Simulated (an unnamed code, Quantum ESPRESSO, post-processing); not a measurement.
# Gate doping of 2H-WSTe, 1 layer, part 4 of 8

Wanted: induced charge and band edges of 2H-WSTe, 1 layer beside a charged plate.

Quantum ESPRESSO 7.5; plane-wave DFT, PBE, PseudoDojo norm-conserving pseudopotentials; geometry by the unnamed code with PAW datasets.

So far. Step 3 (Ground state: neutral sheet, no gate): The run needed 18 iterations to bring the estimated error under 1e-07 Ry. Step 6 (Bands along a path: neutral sheet, no gate): Along this path the valence top lies at Γ and the conduction bottom at K.

## 7. Ground state: charge -0.0392 e against a gate

gate = .true. adds a charged plate at zgate that balances tot_charge; a barrier (block_1 to block_2, block_height) keeps the electrons off it, and dipfield leaves the far side free of field. Negative tot_charge adds electrons. The total energies that the log prints beside a gate are not used here.

g1.in

```
&control
  prefix = 'g1'
  outdir = './out'
  pseudo_dir = './pseudo'
  calculation = 'scf'
  tprnfor = .true.
  tefield = .true.
  dipfield = .true.
  gate = .true.
/
&system
  ibrav = 0
  nat = 3
  ntyp = 3
  ecutwfc = 68
  ecutrho = 272
  occupations = 'smearing'
  smearing = 'fd'
  degauss = 0.004
  edir = 3
  emaxpos = 0.213561
  eopreg = 0.01
  eamp = 0.0
  zgate = 0.225561
  block = .true.
  block_1 = 0.147781
  block_2 = 0.303341
  block_height = 2.0
  tot_charge = -0.0392
  nbnd = 24
/
&electrons
  conv_thr = 1e-07
  mixing_beta = 0.4
  electron_maxstep = 120
  mixing_mode = 'local-TF'
  startingpot = 'file'
/
ATOMIC_SPECIES
  Te  127.6000  Te.dojo-sr-pbe-0.4.1-standard.upf
  W   183.8400  W.dojo-sr-pbe-0.4.1-standard.upf
  S   32.0600  S.dojo-sr-pbe-0.4.1-standard.upf
CELL_PARAMETERS angstrom
  3.36667278969681 0.00000000000000 0.00000000000000
  -1.68333639484840 2.91562416210726 0.00000000000000
  0.00000000000000 0.00000000000000 25.71365019120000
ATOMIC_POSITIONS crystal
  Te  0.333333333333 0.666666666667 0.434353272952
  W   -0.000000000000 -0.000000000000 0.508690661139
  S   0.333333333333 0.666666666667 0.566262548509
K_POINTS automatic
  12 12 1 0 0 0
```

Started as:

```
> cp -r out/g0.save out/g1.save
> OMP_NUM_THREADS=1 mpirun -n 4 pw.x -nk 4 -in g1.in > g1.out
```

The program printed:

```text
[banner, memory and clock lines left out]
Program PWSCF v.7.5 starts
[citation notice left out]

[...]
Message from routine setup:
[...]
bravais-lattice index     =            0
     lattice parameter (alat)  =       6.3621  a.u.
     unit-cell volume          =    1703.3064 (a.u.)^3
     number of atoms/cell      =            3
     number of atomic types    =            3
     number of electrons       =        36.04
     number of Kohn-Sham states=           24
     kinetic-energy cutoff     =      68.0000  Ry
     charge density cutoff     =     272.0000  Ry
     scf convergence threshold =      1.0E-07
     mixing beta               =       0.4000
     number of iterations used =            8  local-TF  mixing
     Exchange-correlation= PBE
                           (   1   4   3   4   0   0   0)

[...]
PseudoPot. # 1 for Te read from file:
     ./pseudo/Te.dojo-sr-pbe-0.4.1-standard.upf
     Pseudo is Norm-conserving + core correction, Zval = 16.0
     Generated using ONCVPSP code by D. R. Hamann
     Using radial grid of 1294 points,  6 beta functions with:
                l(1) =   0
                l(2) =   0
                l(3) =   1
                l(4) =   1
                l(5) =   2
                l(6) =   2

     PseudoPot. # 2 for W  read from file:
     ./pseudo/W.dojo-sr-pbe-0.4.1-standard.upf
     Pseudo is Norm-conserving + core correction, Zval = 14.0
     Generated using ONCVPSP code by D. R. Hamann
     Using radial grid of 1396 points,  8 beta functions with:
                l(1) =   0
                l(2) =   0
                l(3) =   1
                l(4) =   1
                l(5) =   2
                l(6) =   2
                l(7) =   3
                l(8) =   3

     PseudoPot. # 3 for S  read from file:
     ./pseudo/S.dojo-sr-pbe-0.4.1-standard.upf
     Pseudo is Norm-conserving + core correction, Zval =  6.0
     Generated using ONCVPSP code by D. R. Hamann
     Using radial grid of 1146 points,  6 beta functions with:
                l(1) =   0
                l(2) =   0
                l(3) =   1
                l(4) =   1
                l(5) =   2
                l(6) =   2

     atomic species   valence    mass     pseudopotential
     Te               16.00   127.60000     Te( 1.00)
     W                14.00   183.84000     W ( 1.00)
     S                 6.00    32.06000     S ( 1.00)

      6 Sym. Ops. (no inversion) found

                                    s                        frac. trans.

      isym =  1     identity

 cryst.   s( 1) = (     1          0          0      )
                  (     0          1          0      )
                  (     0          0          1      )

 cart.    s( 1) = (  1.0000000 -0.0000000  0.0000000 )
                  (  0.0000000  1.0000000  0.0000000 )
                  (  0.0000000  0.0000000  1.0000000 )

      isym =  2     120 deg rotation - cryst. axis [0,0,1]

 cryst.   s( 2) = (     0          1          0      )
                  (    -1         -1          0      )
                  (     0          0          1      )

 cart.    s( 2) = ( -0.5000000 -0.8660254  0.0000000 )
                  (  0.8660254 -0.5000000  0.0000000 )
                  (  0.0000000  0.0000000  1.0000000 )

      isym =  3     120 deg rotation - cryst. axis [0,0,-1]

 cryst.   s( 3) = (    -1         -1          0      )
                  (     1          0          0      )
                  (     0          0          1      )

 cart.    s( 3) = ( -0.5000000  0.8660254  0.0000000 )
                  ( -0.8660254 -0.5000000  0.0000000 )
                  (  0.0000000  0.0000000  1.0000000 )

      isym =  4     inv. 180 deg rotation - cart. axis [1,0,0]

 cryst.   s( 4) = (    -1          0          0      )
                  (     1          1          0      )
                  (     0          0          1      )

 cart.    s( 4) = ( -1.0000000  0.0000000  0.0000000 )
                  (  0.0000000  1.0000000  0.0000000 )
                  (  0.0000000  0.0000000  1.0000000 )

      isym =  5     inv. 180 deg rotation - cryst. axis [0,1,0]

 cryst.   s( 5) = (     1          1          0      )
                  (     0         -1          0      )
                  (     0          0          1      )

 cart.    s( 5) = (  0.5000000  0.8660254  0.0000000 )
                  (  0.8660254 -0.5000000  0.0000000 )
                  (  0.0000000  0.0000000  1.0000000 )

      isym =  6     inv. 180 deg rotation - cryst. axis [1,1,0]

 cryst.   s( 6) = (     0         -1          0      )
                  (    -1          0          0      )
                  (     0          0          1      )

 cart.    s( 6) = (  0.5000000 -0.8660254  0.0000000 )
                  ( -0.8660254 -0.5000000  0.0000000 )
                  (  0.0000000  0.0000000  1.0000000 )

[...]
number of k points=    19  Fermi-Dirac smearing, width (Ry)=  0.0040
[...]
Dense  grid:   128919 G-vectors     FFT dimensions: (  36,  36, 256)

     Adding charged plate to compensate the charge of the system - add_gatefield
     see PRB 89, 245406 (2014), works only for 2D systems perpendicular to z
                                i.e. 3rd lattice vector is (0,0,c)

        prefactor of the potential in [Ha a.u.]:    -0.007026
               position of the gate within cell:     0.22556
         ion-gate + gate-gate contribution to the total energy:    -4.661113
                         gate-gate contribution:     0.002231

[...]
total energy              =    -387.67437999 Ry
     estimated scf accuracy    <       0.00039821 Ry

     iteration #  6     ecut=    68.00 Ry     beta= 0.40
[...]
[...]
------------------
[...]
negative rho (up, down):  3.516E-03 0.000E+00

[...]
Dipole               -0.3887 Ry au,         -0.9880 Debye
[...]
total energy              =    -387.67427520 Ry
     estimated scf accuracy    <       0.00019114 Ry

[...]
iteration # 12     ecut=    68.00 Ry     beta= 0.40
[...]
[...]
------------------
[...]
negative rho (up, down):  7.586E-05 0.000E+00

[...]
Dipole               -0.4462 Ry au,         -1.1342 Debye
[...]
total energy              =    -387.67418099 Ry
     estimated scf accuracy    <       0.00000119 Ry

     iteration # 13     ecut=    68.00 Ry     beta= 0.40
[...]
[...]
------------------
[...]
negative rho (up, down):  4.389E-05 0.000E+00

[...]
Dipole               -0.4468 Ry au,         -1.1356 Debye
[...]
total energy              =    -387.67418067 Ry
     estimated scf accuracy    <       0.00000023 Ry

     iteration # 14     ecut=    68.00 Ry     beta= 0.40
[...]
[...]
------------------
[...]
negative rho (up, down):  1.277E-05 0.000E+00

[...]
Dipole               -0.4468 Ry au,         -1.1357 Debye
[...]
total energy              =    -387.67418056 Ry
     estimated scf accuracy    <       0.00000011 Ry

     iteration # 15     ecut=    68.00 Ry     beta= 0.40
[...]
[...]
------------------
[...]
Dipole               -0.4470 Ry au,         -1.1361 Debye
[...]
End of self-consistent calculation

          k = 0.0000 0.0000 0.0000 ( 16201 PWs)   bands (ev):

   -74.8059 -39.0322 -38.9344 -38.9344 -37.6141 -37.6141 -37.5609 -37.5537
   -37.5537 -14.7674 -13.4255  -6.7279  -3.5668  -3.5668  -3.4220  -1.6023
    -1.6023  -0.6090   1.9944   1.9944   2.9004   2.9004   3.3844   4.6940

     occupation numbers
     1.0000   1.0000   1.0000   1.0000   1.0000   1.0000   1.0000   1.0000
     1.0000   1.0000   1.0000   1.0000   1.0000   1.0000   1.0000   1.0000
     1.0000   1.0000   0.0000   0.0000   0.0000   0.0000   0.0000   0.0000

          k = 0.0000 0.0962 0.0000 ( 16201 PWs)   bands (ev):

   -74.8054 -39.0318 -38.9460 -38.9374 -37.6141 -37.6121 -37.5594 -37.5536
   -37.5535 -14.6682 -13.3611  -6.6093  -3.9272  -3.5251  -3.2774  -1.8130
    -1.7020  -0.6563   1.8753   2.0657   2.2922   2.7987   3.6780   4.8386

     occupation numbers
     1.0000   1.0000   1.0000   1.0000   1.0000   1.0000   1.0000   1.0000
     1.0000   1.0000   1.0000   1.0000   1.0000   1.0000   1.0000   1.0000
     1.0000   1.0000   0.0000   0.0000   0.0000   0.0000   0.0000   0.0000

[...]
the Fermi energy is     0.5487 ev

!    total energy              =    -387.67418052 Ry
     estimated scf accuracy    <       0.00000002 Ry
     smearing contrib. (-TS)   =      -0.00053148 Ry
     internal energy E=F+TS    =    -387.67364904 Ry

     The total energy is F=E-TS. E is the sum of the following terms:
     one-electron contribution =   -2611.98264726 Ry
     hartree contribution      =    1305.15145704 Ry
     xc contribution           =     -88.81854111 Ry
     ewald contribution        =    1012.63572126 Ry
     electric field correction =       0.00147388 Ry
     gate field correction     =      -4.66111285 Ry

     convergence has been achieved in  15 iterations

     Forces acting on atoms (cartesian axes, Ry/au):

     atom    1 type  1   force =     0.00000000   -0.00000000   -0.00323320
     atom    2 type  2   force =     0.00000000    0.00000000    0.00389459
     atom    3 type  3   force =     0.00000000    0.00000000   -0.00066139
     The non-local contrib.  to forces
     atom    1 type  1   force =     0.00000000   -0.00000000    0.50862560
     atom    2 type  2   force =     0.00000000    0.00000000   -0.01120965
     atom    3 type  3   force =     0.00000000   -0.00000000   -0.30893533
     The ionic contribution  to forces
     atom    1 type  1   force =     0.00000000   -0.00000000  -90.23539233
     atom    2 type  2   force =    -0.00000000    0.00000000   41.29222905
     atom    3 type  3   force =     0.00000000   -0.00000000   48.94316328
     The local contribution  to forces
     atom    1 type  1   force =     0.00000000   -0.00000000   89.51046204
     atom    2 type  2   force =     0.00000000    0.00000000  -41.44788524
     atom    3 type  3   force =     0.00000000   -0.00000000  -48.71180178
     The core correction contribution to forces
     atom    1 type  1   force =     0.00000000   -0.00000000   -0.02202842
     atom    2 type  2   force =     0.00000000    0.00000000   -0.00677859
     atom    3 type  3   force =    -0.00000000    0.00000000    0.01039812
     The Hubbard contrib.    to forces
     atom    1 type  1   force =     0.00000000    0.00000000    0.00000000
     atom    2 type  2   force =     0.00000000    0.00000000    0.00000000
     atom    3 type  3   force =     0.00000000    0.00000000    0.00000000
     The SCF correction term to forces
     atom    1 type  1   force =     0.00000000    0.00000000   -0.00123711
     atom    2 type  2   force =     0.00000000   -0.00000000    0.00001173
     atom    3 type  3   force =    -0.00000000    0.00000000    0.00021868

     Gate contribution to forces:
     atom    1 type  1   force =     0.00000000   -0.00000000    0.13095396
     atom    2 type  2   force =     0.00000000   -0.00000000    0.08533436
     atom    3 type  3   force =     0.00000000   -0.00000000    0.02686325

     Total force =     0.005105     Total SCF correction =     0.001256
     SCF correction compared to forces is large: reduce conv_thr to get better values

[...]
```

Numbers from this step:

| Quantity | Value |
| --- | --- |
| Fermi energy | 0.5487 eV |

The run needed 15 iterations to bring the estimated error under 1e-07 Ry.

## 8. Density by pp.x

g1.rho.in

```
&inputpp
  prefix = 'g1'
  outdir = './out'
  filplot = 'g1.rho.dat'
  plot_num = 0
/
```

Started as:

```
> OMP_NUM_THREADS=1 mpirun -n 4 pp.x -in g1.rho.in > g1.rho.out
```

Numbers from this step:

```
electrons by integration : 36.04 e
```

The density integrates to 36.039 electrons, as the 36.04 of the input ask.

## 9. Potential by pp.x

The potential should show the barrier, the kink at the plate, the step of the dipole correction and a flat far side.

g1.pot.in

```
&inputpp
  prefix = 'g1'
  outdir = './out'
  filplot = 'g1.pot.dat'
  plot_num = 11
/
```

Started as:

```
> OMP_NUM_THREADS=1 mpirun -n 4 pp.x -in g1.pot.in > g1.pot.out
```

The program printed:

```text
[banner, memory and clock lines left out]
Program POST-PROC v.7.5 starts
[citation notice left out]

[...]
./out/g1.save/

[...]
Calling punch_plot, plot_num =  11

     Adding external electric field

     Computed dipole along edir(3) :
        Dipole               -0.4470 Ry au,         -1.1361 Debye
        Dipole field         -0.0033 Ry au,

        Potential amp.        0.3173 Ry
        Total length         48.1058 bohr

     Writing data to file  g1.pot.dat
     Message from routine chdens:
     namelist plot not found or invalid, exiting
```

Electrostatic potential energy of an electron, with the sawtooth; zero at the Fermi level. Potential energy, planar mean against z:

```
z (Å)  potential energy, planar mean (eV)
    0                                4.53
    1                                4.53
    2                                4.53
    3                                4.53
    4                                25.7
    5                                31.7
    6                                27.5
    7                                28.2
    8                                1.76
    9                                2.32
   10                               0.258
   11                               -17.9
   12                               -6.35
   13                               -32.5
   14                               -8.13
   15                               -5.74
   16                                4.03
   17                                4.51
   18                                4.53
   19                                4.53
   20                                4.53
   21                                4.53
   22                                4.53
   23                                4.53
   24                                4.53
   25                                4.53
```

## 10. Induced charge

Table of planar mean by z:

z (Å), planar mean (e/Å³) and a bar from the least value:
```
      5.0    0.00000 #####
      5.5    0.00000 #####
      6.0    0.00000 #####
      6.5   -0.00001 #####
      7.0   -0.00002 #####
      7.5   -0.00007 ####
      8.0    0.00000 #####
      8.5    0.00031 ########
      9.0    0.00100 ##############
      9.5    0.00215 #########################
     10.0    0.00273 ##############################
     10.5    0.00121 ################
     11.0    0.00047 #########
     11.5    0.00036 ########
     12.0   -0.00022 ###
     12.5   -0.00053 
     13.0    0.00076 ############
     13.5   -0.00008 ####
     14.0    0.00005 #####
     14.5    0.00000 #####
     15.0   -0.00005 ####
     15.5   -0.00002 #####
     16.0    0.00000 #####
     16.5    0.00000 #####
     17.0    0.00000 #####
     17.5    0.00000 #####
     18.0    0.00000 #####
     18.5    0.00000 #####
```

Running integral, electrons below z against z:

z (Å), running integral, electrons below z (e/Å²) and a bar from the least value:
```
      5.5    0.00000 
      6.0    0.00000 
      6.5    0.00000 
      7.0   -0.00001 
      7.5   -0.00003 
      8.0   -0.00006 
      8.5    0.00003 #
      9.0    0.00037 ###
      9.5    0.00120 #########
     10.0    0.00252 ###################
     10.5    0.00349 ##########################
     11.0    0.00378 ############################
     11.5    0.00400 ##############################
     12.0    0.00404 ##############################
     12.5    0.00378 ############################
     13.0    0.00385 #############################
     13.5    0.00401 ##############################
     14.0    0.00402 ##############################
     14.5    0.00403 ##############################
     15.0    0.00401 ##############################
     15.5    0.00399 ##############################
     16.0    0.00399 ##############################
     16.5    0.00399 ##############################
     17.0    0.00399 ##############################
     17.5    0.00399 ##############################
     18.0    0.00399 ##############################
     18.5    0.00399 ##############################
     19.0    0.00399 ##############################
     19.5    0.00399 ##############################
     20.0    0.00399 ##############################
     20.5    0.00399 ##############################
     21.0    0.00399 ##############################
     21.5    0.00399 ##############################
     22.0    0.00399 ##############################
     22.5    0.00399 ##############################
     23.0    0.00399 ##############################
     23.5    0.00399 ##############################
     24.0    0.00399 ##############################
     24.5    0.00399 ##############################
     25.0    0.00399 ##############################
     25.5    0.00399 ##############################
```

(Continued in part 5 of 8.)

[Logs are printed without paths, hosts, clocks, repeated set-up lines and the standing remarks that a program may print on its own settings, such as how far it seeks lower states.]

[Hosts, paths, dates, database ids (printed as entryN), source tags and the programs' standing remarks are cut or masked in the printed files.]

[Maps of the electrostatic potential energy from the unnamed code leave out the sawtooth potential of an applied field or a dipole correction, so their vacuum need not be flat; planar profiles and work functions include it.]
